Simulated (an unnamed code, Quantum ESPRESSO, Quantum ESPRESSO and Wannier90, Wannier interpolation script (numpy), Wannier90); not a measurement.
# 2H PtSeTe monolayer: intrinsic spin Hall effect

How well does 2H PtSeTe monolayer turn a charge current into a spin current?

Method: PBE, plane waves, spinors with spin–orbit coupling; Wannier interpolation, in Quantum ESPRESSO and Wannier90.

## (1) The starting structure

The cell holds 3 atoms: 1 Pt, 1 Se and 1 Te. Cell: a = 3.376 Å, b = 3.376 Å, c = 16.430 Å, α = 90.0°, β = 90.0°, γ = 120.0°. own sheet built from covalent radii, 13 A of vacuum; start for a relaxation. Vacuum lies along c.

 

## (2) Coarse relaxation

The built sheet is only a guess, so atoms and in-plane cell are relaxed first, cheaply: no spin–orbit coupling and a coarse mesh. The height of the cell is held.

Contents of input.yaml:

```yaml
crystal:
  lattice:
    - [3.3761, 0.0, 0.0]
    - [-1.68805, 2.923788, 0.0]
    - [0.0, 0.0, 16.43]
  atoms:
    - { symbol: Pt, position: [0.0, 0.0, 0.50542513] }
    - { symbol: Se, position: [0.33333333, 0.66666667, 0.60155846] }
    - { symbol: Te, position: [0.33333333, 0.66666667, 0.39301641] }
kpoints:
  mp_grid: { grid: [6, 6, 1] }
scf:
  occupations: { method: fermi_dirac, width: 0.05 }
  max_iter: 100
  lower_state_search: "off"
hamiltonian:
  xc: pbe
  pseudopotentials: { kind: paw, paw: { folder: soft_1 } }
relax:
  adjacent_minimum: "off"
  f_tol: 0.05
  max_steps: 40
  cell: { fix: [c, alpha, beta] }
```

On the command line:

```
$ dft run input.yaml --threads 4 --pin off --max-ram 10240MiB --backend cpu --events-out ev --progress --plain --runs-dir out
```

Numbers of over 12 decimals in the logs are rounded to 6 here.

What it wrote:

```text
Engine: dft, x86_64-unknown-linux-gnu
Pseudopotentials: kind: paw
Pseudopotential: Pt, paw, valence charge 18, recommended cutoff 420 eV (normal), soft_1/Pt.paw
Pseudopotential: Se, paw, valence charge 16, recommended cutoff 420 eV (normal), soft_1/Se.paw
Pseudopotential: Te, paw, valence charge 16, recommended cutoff 420 eV (normal), soft_1/Te.paw
Functional definition: PBE
[...]
F+E_penalty+E_count = -24973.84078293 eV   max|allowed force component| = 1.575e-2 eV/Å   (the final SCF, on the basis selected at the relaxed cell)
  cell:  # Å, volume = 201.6314 Å³
    - [3.764393, 0, 0]
    - [-1.882197, 3.260060, 0]
    - [0, 0, 16.43]
  atoms:
    - { symbol: Pt, position: [-3.700743401630845e-17, -2.4671622953265837e-17, 0.502398] }
    - { symbol: Se, position: [0.333333, 0.666667, 0.591020] }
    - { symbol: Te, position: [0.333333, 0.666667, 0.406582] }
[key lines of the parts left out:]
SCF converged after 7 iterations
Free energy (F): -24973.840783 eV
Fermi energy:    1.469527 eV
P = ⅓ Tr σ = 0.0351 GPa (0.351 kbar)
```

Run time: 11 s. Hardware: 4 threads of Intel Xeon Platinum 8259CL at 2.50GHz (Skylake/Cascade Lake), shared host; peak memory 0.56 GiB.

Step by step:

```
step  energy less that of the first step (eV)  largest force component (eV/Å)  pressure (GPa)  volume (Å³)
   1                                   0.0000                          0.7177            4.43       162.18
   2                                  -0.2717                          0.7870           -0.49       178.78
   3                                  -0.4227                          0.3442            0.00       191.22
   4                                  -0.4514                          0.3111            0.22       198.88
   5                                  -0.4579                          0.1945            0.10       200.50
   6                                  -0.4620                          0.0104           -0.06       200.68
   7                                  -0.4621                          0.0013           -0.01       200.20
  8*                                  -0.4708                          0.0043            0.06       200.20
   9                                  -0.4712                          0.0158            0.04       201.63
 10*                                  -0.4713                          0.0157            0.04       201.63
```

Relaxation steps marked * repeat the geometry before them on a plane-wave basis chosen anew for their cell, so energy and pressure can jump there.

The run keeps the 6 symmetry operations that it works with, so distortions that break them were not tested.

```
cell as run  before  after   change
      a (Å)   3.376  3.764  +11.5 %
      b (Å)   3.376  3.764  +11.5 %
```

The atoms that moved most (Å, along periodic axes as changes of fractional coordinates times the final cell, across vacuum about the mean position):

```
atom     dx     dy      dz  length
 Te3  0.000  0.000   0.223   0.223
 Se2  0.000  0.000  -0.173   0.173
 Pt1  0.000  0.000  -0.050   0.050
```

Final coordinates:

```xyz
3
Lattice="3.7644 0.0000 0.0000 -1.8822 3.2601 0.0000 0.0000 0.0000 16.4300" Properties=species:S:1:pos:R:3
Pt    0.0000    0.0000    8.2544
Se    0.0000    2.1734    9.7105
Te    0.0000    2.1734    6.6801
```

## (3) Relaxation

A finer mesh and a tighter force limit finish the relaxation; a new start also renews the basis for the changed cell.

input.yaml, the sections that differ from step 2:

```yaml
crystal:
  lattice:
    - [3.7643931276, 0.0, 0.0]
    - [-1.8821965638, 3.2600600783, 0.0]
    - [0.0, 0.0, 16.43]
  atoms:
    - { symbol: Pt, position: [0.0, 0.0, 0.5023978893] }
    - { symbol: Se, position: [0.3333333333, 0.6666666667, 0.5910202964] }
    - { symbol: Te, position: [0.3333333333, 0.6666666667, 0.4065818143] }
kpoints:
  mp_grid: { grid: [7, 7, 1] }
relax:
  adjacent_minimum: "off"
  f_tol: 0.01
  max_steps: 60
  cell: { fix: [c, alpha, beta] }
# scf, hamiltonian: as in step 2
```

What it wrote:

```text
[...]
Crystal: 3 atoms, lattice volume = 201.631 Å³
Basis set: ecut = 420 eV, 3931 PW (Γ), exchange–correlation on 54×54×240 points (8 copies of the dense FFT grid, shifted against one another)
Bands: 30, of which v1, the nominal top of the filled ones, is band 25 counted from 1 (24 counted from 0)
Symmetry: 6 space group operations
[...]
k-points: 8 of 49 (time reversal used)
[...]
P = ⅓ Tr σ = -0.0019 GPa (-0.019 kbar)
--- Relaxed structure (5 steps of the walk, 5 accepted, 1 SCFs on fresh bases) ---
[...]
cell:  # Å, volume = 205.6429 Å³
    - [3.801656, 1.378993932341229e-18, 0]
    - [-1.900828, 3.292330, 0]
    - [0, 0, 16.43]
  atoms:
    - { symbol: Pt, position: [-5.008945614966693e-19, -3.700743415524896e-17, 0.501364] }
    - { symbol: Se, position: [0.333333, 0.666667, 0.589761] }
    - { symbol: Te, position: [0.333333, 0.666667, 0.408875] }
[key lines of the parts left out:]
SCF converged after 7 iterations
Free energy (F): -24973.858702 eV
Fermi energy:    1.494777 eV
```

Run time: 7.6 s. Hardware: 4 threads; peak memory 0.57 GiB.

Relaxation path:

```
step  energy less that of the first step (eV)  largest force component (eV/Å)  pressure (GPa)  volume (Å³)
   1                                   0.0000                          0.1345            0.00       201.63
   2                                  -0.0023                          0.1499            0.33       204.00
   3                                  -0.0043                          0.0464           -0.04       205.79
   4                                  -0.0046                          0.0123            0.01       205.57
   5                                  -0.0046                          0.0002            0.00       205.64
  6*                                  -0.0049                          0.0004            0.00       205.64
```

Relaxation steps marked * repeat the geometry before them on a plane-wave basis chosen anew for their cell, so energy and pressure can jump there.

The run keeps the 6 symmetry operations that it works with, so distortions that break them were not tested.

```
cell as run  before  after  change
      a (Å)   3.764  3.802  +1.0 %
      b (Å)   3.764  3.802  +1.0 %
```

The atoms that moved most (Å, along periodic axes as changes of fractional coordinates times the final cell, across vacuum about the mean position):

```
atom     dx     dy      dz  length
 Te3  0.000  0.000   0.038   0.038
 Se2  0.000  0.000  -0.021   0.021
 Pt1  0.000  0.000  -0.017   0.017
```

The relaxed structure:

```
Pt Se Te
1.0
     3.80166    0.00000    0.00000
    -1.90083    3.29233    0.00000
     0.00000    0.00000   16.43000
Pt Se Te
1 1 1
Direct
  0.00000 0.00000 0.50136
  0.33333 0.66667 0.58976
  0.33333 0.66667 0.40888
```

The relaxations use PAW potentials, the runs below norm-conserving ones.

## (4) The state with spin–orbit coupling

A spin Hall current needs spin–orbit coupling here, so the states are spinors from the start. The run fixes the density and the energy scale for the windows of the Wannier step.

Contents of scf.in:

```
&control
  calculation = 'scf', prefix = 'w', outdir = './tmp', pseudo_dir = './pseudo'
/
&system
  ibrav = 0, nat = 3, ntyp = 3
  ecutwfc = 73
  occupations = 'smearing', smearing = 'fd', degauss = 0.003675
  nbnd = 59
  noncolin = .true., lspinorb = .true.
/
&electrons
  conv_thr = 1e-09, mixing_beta = 0.4, mixing_mode = 'plain', electron_maxstep = 100
/
CELL_PARAMETERS angstrom
 3.80165575 0.00000000 0.00000000
 -1.90082787 3.29233045 0.00000000
 0.00000000 0.00000000 16.43000000
ATOMIC_SPECIES
 Pt 1.0 Pt.upf
 Se 1.0 Se.upf
 Te 1.0 Te.upf
ATOMIC_POSITIONS crystal
 Pt -0.00000000 -0.00000000 0.50136419
 Se 0.33333333 0.66666667 0.58976063
 Te 0.33333333 0.66666667 0.40887518
K_POINTS automatic
 6 6 1 0 0 0
```

On the command line:

```
$ OMP_NUM_THREADS=1 mpirun -n 4 pw.x -nk 4 -in scf.in > scf.out
```

What it wrote:

```text
[excerpt: banner, timings and solver notes left out]
Program PWSCF v.7.5 starts
     bravais-lattice index     =            0
     lattice parameter (alat)  =       7.1841  a.u.
     unit-cell volume          =    1387.7472 (a.u.)^3
     number of atoms/cell      =            3
     number of atomic types    =            3
     number of electrons       =        50.00
     number of Kohn-Sham states=           59
     kinetic-energy cutoff     =      73.0000  Ry
     charge density cutoff     =     292.0000  Ry
     scf convergence threshold =      1.0E-09
     mixing beta               =       0.4000
     number of iterations used =            8  plain     mixing
     Exchange-correlation= PBE
                           (   1   4   3   4   0   0   0)
     Non magnetic calculation with spin-orbit
     celldm(1)=   7.184088  celldm(2)=   0.000000  celldm(3)=   0.000000
     celldm(4)=   0.000000  celldm(5)=   0.000000  celldm(6)=   0.000000
     crystal axes: (cart. coord. in units of alat)
               a(1) = (   1.000000   0.000000   0.000000 )
               a(2) = (  -0.500000   0.866025   0.000000 )
               a(3) = (   0.000000   0.000000   4.321801 )
     reciprocal axes: (cart. coord. in units 2 pi/alat)
               b(1) = (  1.000000  0.577350 -0.000000 )
               b(2) = (  0.000000  1.154701  0.000000 )
               b(3) = (  0.000000 -0.000000  0.231385 )
     PseudoPot. # 1 for Pt read from file:
     ./pseudo/Pt.upf
     Pseudo is Norm-conserving + core correction, Zval = 18.0
     Generated using ONCVPSP code by D. R. Hamann
     PseudoPot. # 2 for Se read from file:
     ./pseudo/Se.upf
     Pseudo is Norm-conserving + core correction, Zval = 16.0
     Generated using ONCVPSP code by D. R. Hamann
     PseudoPot. # 3 for Te read from file:
     ./pseudo/Te.upf
     Pseudo is Norm-conserving + core correction, Zval = 16.0
     Generated using ONCVPSP code by D. R. Hamann
     atomic species   valence    mass     pseudopotential
     Pt               18.00     1.00000     Pt( 1.00)
     Se               16.00     1.00000     Se( 1.00)
     Te               16.00     1.00000     Te( 1.00)
      6 Sym. Ops. (no inversion) found
   Cartesian axes
     site n.     atom                  positions (alat units)
         1        Pt     tau(   1) = (   0.0000000   0.0000000   2.1667963  )
[... cut ...]
    -4.3308  -4.2965  -3.8282  -3.7396  -3.4288  -3.3867  -3.0909  -2.9528
    -2.5426  -2.4516  -1.7492  -1.5333  -0.2024  -0.1257   0.2520   0.3889
     0.7199   0.9136   1.4886   1.6994   2.6394   2.7707   5.7571   5.8653
     6.1481   6.1731   6.9624
          k = 0.1667 0.4811 0.0000 ( 14623 PWs)   bands (ev):
   -97.1584 -97.1584 -62.4537 -62.4537 -47.6098 -47.6073 -47.4368 -47.4260
   -47.3407 -47.3330 -47.3303 -47.3254 -46.4504 -46.4498 -46.4452 -46.4446
   -46.4363 -46.4359 -37.0433 -37.0426 -37.0354 -37.0349 -35.5803 -35.5799
   -35.5750 -35.5745 -35.5681 -35.5679 -11.9243 -11.8862 -10.0920 -10.0623
    -4.7481  -4.6837  -4.0136  -3.8734  -3.5122  -3.2949  -2.9019  -2.7962
    -2.2880  -2.1909  -2.0933  -1.6329  -1.1424  -1.0702  -0.8069  -0.6574
     0.1250   0.5866   2.0537   2.0957   2.8071   2.8228   4.8671   4.9961
     6.9776   7.1811   7.5408
          k = 0.3333 0.5774 0.0000 ( 14622 PWs)   bands (ev):
   -97.1583 -97.1583 -62.4539 -62.4538 -47.6104 -47.6075 -47.4394 -47.4231
   -47.3419 -47.3332 -47.3280 -47.3278 -46.4504 -46.4495 -46.4456 -46.4446
   -46.4361 -46.4358 -37.0431 -37.0421 -37.0354 -37.0347 -35.5792 -35.5789
   -35.5756 -35.5747 -35.5681 -35.5676 -11.8141 -11.7577  -9.9646  -9.9255
    -4.5547  -4.4346  -4.2604  -4.2384  -3.3384  -3.0336  -3.0326  -3.0249
    -2.4437  -2.4049  -1.9469  -1.7425  -1.4352  -1.3213  -1.2172  -1.1663
     0.0744   0.7908   1.7870   1.9135   2.7985   2.9642   5.2981   5.4283
     5.7939   6.0717   8.6419
     the Fermi energy is     1.6193 ev
!    total energy              =    -713.67114220 Ry
     estimated scf accuracy    <          6.2E-10 Ry
     smearing contrib. (-TS)   =      -0.00143985 Ry
     internal energy E=F+TS    =    -713.66970235 Ry
     The total energy is F=E-TS. E is the sum of the following terms:
     one-electron contribution =   -2250.36141286 Ry
     hartree contribution      =    1122.01505805 Ry
     xc contribution           =    -145.24380626 Ry
     ewald contribution        =     559.92045871 Ry
     convergence has been achieved in  11 iterations
     XML data file, charge density, pseudopotentials, collected wavefunctions
     Called by init_run:
     Called by electrons:
     Called by c_bands:
     Called by *egterg:
     Called by h_psi:
     General routines
     Parallel routines
=------------------------------------------------------------------------------=
   JOB DONE.
=------------------------------------------------------------------------------=
=------------------------------------------------------------------------------=
   JOB DONE.
=------------------------------------------------------------------------------=
```

Read from the output:

- Fermi energy: 1.619 eV

The run, held to time reversal, converged; its Fermi energy lies at 1.62 eV on this program's zero.

## (5) States along a path

A path that lies mostly off the mesh serves as the test of the interpolation.

Contents of bands.in:

```
&control
  calculation = 'bands', prefix = 'w', outdir = './tmp', pseudo_dir = './pseudo', verbosity = 'low'
/
&system
  ibrav = 0, nat = 3, ntyp = 3
  ecutwfc = 73
  occupations = 'smearing', smearing = 'fd', degauss = 0.003675
  nbnd = 59
  noncolin = .true., lspinorb = .true.
/
&electrons
  conv_thr = 1e-09, mixing_beta = 0.4, mixing_mode = 'plain', electron_maxstep = 100, diago_full_acc = .true.
/
CELL_PARAMETERS angstrom
 3.80165575 0.00000000 0.00000000
 -1.90082787 3.29233045 0.00000000
 0.00000000 0.00000000 16.43000000
ATOMIC_SPECIES
 Pt 1.0 Pt.upf
 Se 1.0 Se.upf
 Te 1.0 Te.upf
ATOMIC_POSITIONS crystal
 Pt -0.00000000 -0.00000000 0.50136419
 Se 0.33333333 0.66666667 0.58976063
 Te 0.33333333 0.66666667 0.40887518
K_POINTS crystal_b
4
 0.00000000 0.00000000 0.00000000 10
 0.50000000 -0.00000000 0.00000000 10
 0.33333333 0.33333333 0.00000000 10
 0.00000000 0.00000000 0.00000000 10
```

On the command line:

```
$ OMP_NUM_THREADS=1 mpirun -n 4 pw.x -nk 4 -in bands.in > bands.out
```

What it wrote:

```text
[excerpt: banner, timings and solver notes left out]
[banner, memory and clock lines left out]
     bravais-lattice index     =            0
     lattice parameter (alat)  =       7.1841  a.u.
     unit-cell volume          =    1387.7472 (a.u.)^3
     number of atoms/cell      =            3
     number of atomic types    =            3
     number of electrons       =        50.00
     number of Kohn-Sham states=           59
     kinetic-energy cutoff     =      73.0000  Ry
     charge density cutoff     =     292.0000  Ry
     Exchange-correlation= PBE
[...]
-47.3417 -47.3417 -47.3192 -47.3192 -46.4511 -46.4511 -46.4441 -46.4441
   -46.4369 -46.4369 -37.0454 -37.0454 -37.0364 -37.0364 -35.5842 -35.5842
   -35.5744 -35.5744 -35.5707 -35.5707 -12.8068 -12.8068 -10.8086 -10.8086
    -4.5414  -4.5414  -3.6793  -3.6793  -3.0472  -3.0472  -3.0136  -3.0136
    -2.2838  -2.2838  -0.8932  -0.8932   0.3314   0.3314   1.8461   1.8461
     2.0220   2.0220   2.5294   2.5294   3.0422   3.0422   4.0127   4.0127
     5.3768   5.3768   5.8859
     XML data file, pseudopotentials, collected wavefunctions
```

## (6) Non-self-consistent run

This interface needs every point of a uniform mesh, without symmetry, and many empty states for the outer window.

Contents of nscf.in:

```
&control
  calculation = 'nscf', prefix = 'w', outdir = './tmp', pseudo_dir = './pseudo', verbosity = 'low'
/
&system
  ibrav = 0, nat = 3, ntyp = 3
  ecutwfc = 73
  occupations = 'smearing', smearing = 'fd', degauss = 0.003675
  nbnd = 122
  noncolin = .true., lspinorb = .true.
  nosym = .true., noinv = .true.
/
&electrons
  conv_thr = 1e-09, mixing_beta = 0.4, mixing_mode = 'plain', electron_maxstep = 100, diago_full_acc = .true.
/
CELL_PARAMETERS angstrom
 3.80165575 0.00000000 0.00000000
 -1.90082787 3.29233045 0.00000000
 0.00000000 0.00000000 16.43000000
ATOMIC_SPECIES
 Pt 1.0 Pt.upf
 Se 1.0 Se.upf
 Te 1.0 Te.upf
ATOMIC_POSITIONS crystal
 Pt -0.00000000 -0.00000000 0.50136419
 Se 0.33333333 0.66666667 0.58976063
 Te 0.33333333 0.66666667 0.40887518
K_POINTS crystal
16
 0.0000000000 0.0000000000 0.0000000000 0.06250000
 0.0000000000 0.2500000000 0.0000000000 0.06250000
 0.0000000000 0.5000000000 0.0000000000 0.06250000
 ... (the rest of the uniform mesh)
```

On the command line:

```
$ OMP_NUM_THREADS=1 mpirun -n 4 pw.x -nk 4 -in nscf.in > nscf.out
```

What it wrote:

```text
[excerpt: banner, timings and solver notes left out]
[banner, memory and clock lines left out]
     bravais-lattice index     =            0
     lattice parameter (alat)  =       7.1841  a.u.
     unit-cell volume          =    1387.7472 (a.u.)^3
     number of atoms/cell      =            3
     number of atomic types    =            3
     number of electrons       =        50.00
     number of Kohn-Sham states=          122
     kinetic-energy cutoff     =      73.0000  Ry
     charge density cutoff     =     292.0000  Ry
[...]
13.3704  13.3791  13.5084  13.5156  14.6990  14.8796  15.1869  15.2355
    15.5730  15.8047  16.2603  16.3521  16.4000  16.4743  16.6078  16.6673
    16.8720  16.9261  17.2147  17.2554  17.3233  17.3602  17.7924  17.8773
    18.2012  18.3237  19.3941  19.4632  19.5893  19.6136  19.6951  19.7355
    20.3608  20.3728
     the Fermi energy is     1.6690 ev
     (compare with:     1.6193 eV, computed in scf)
     XML data file, pseudopotentials, collected wavefunctions
```

## (7) The interface to Wannier90

Overlaps between neighbouring points give spreads and the position operator; the spin matrices serve the spin current.

Contents of pw2wan.in:

```
&inputpp
  outdir = './tmp', prefix = 'w', seedname = 'w'
  write_mmn = .true., write_amn = .true., write_spn = .true., spn_formatted = .true.
/
```

On the command line:

```
$ OMP_NUM_THREADS=1 mpirun -n 4 pw2wannier90.x -in pw2wan.in > pw2wannier90.out
```

What it wrote:

```text
[excerpt: banner, timings and solver notes left out]
[banner, memory and clock lines left out]
     Reading nscf_save data
     ./tmp/w.save/
     IMPORTANT: XC functional enforced from input :
     Exchange-correlation= PBE
                           (   1   4   3   4   0   0   0)
     Any further DFT definition will be discarded
     Please, verify this is what you really want
     Reading collected, re-writing distributed wavefunctions
      Spin CASE ( non-collinear )
  Wannier mode is: standalone
  -----------------
  *** Reading nnkp
  -----------------
[...]
0.000000    0.000000    2.166778  2  1  1    1.000000
[... cut ...]
  *** Compute  A projections
  Number of local k points =       16
  AMN calculated
  ---------------
  *** Compute  M
  ---------------
  Number of local k points =       16
  MMN calculated
  ------------------
  *** Compute  Spin
  ------------------
  Number of local k points =       16
  SPIN calculated
  *** Orbital terms are not computed
  *** SHC terms are not computed
  ----------------
  *** Write bands
  ----------------
  *** Plot info is not printed
  *** Parity info is not printed
  ------------
  *** Stop pp
  ------------
     Internal routines:
     Internal routines:
```

(Continued in part 2 of 3.)

[Logs and program files are shortened in this print: banners, set-up blocks, solver, clock and traceback lines can be left out without a mark of their own.]

[Logs are printed without paths, hosts, clocks, repeated set-up lines and the standing remarks that a program may print on its own settings, such as how far it seeks lower states.]

[Hosts, paths, dates, database ids (printed as entryN), source tags and the programs' standing remarks are cut or masked in the printed files.]

[Where a cell is said to come from a database of computed structures, the database is the Materials Project.]

[Lattice constants of own cells that a recipe calls measured were typed without a cited source.]
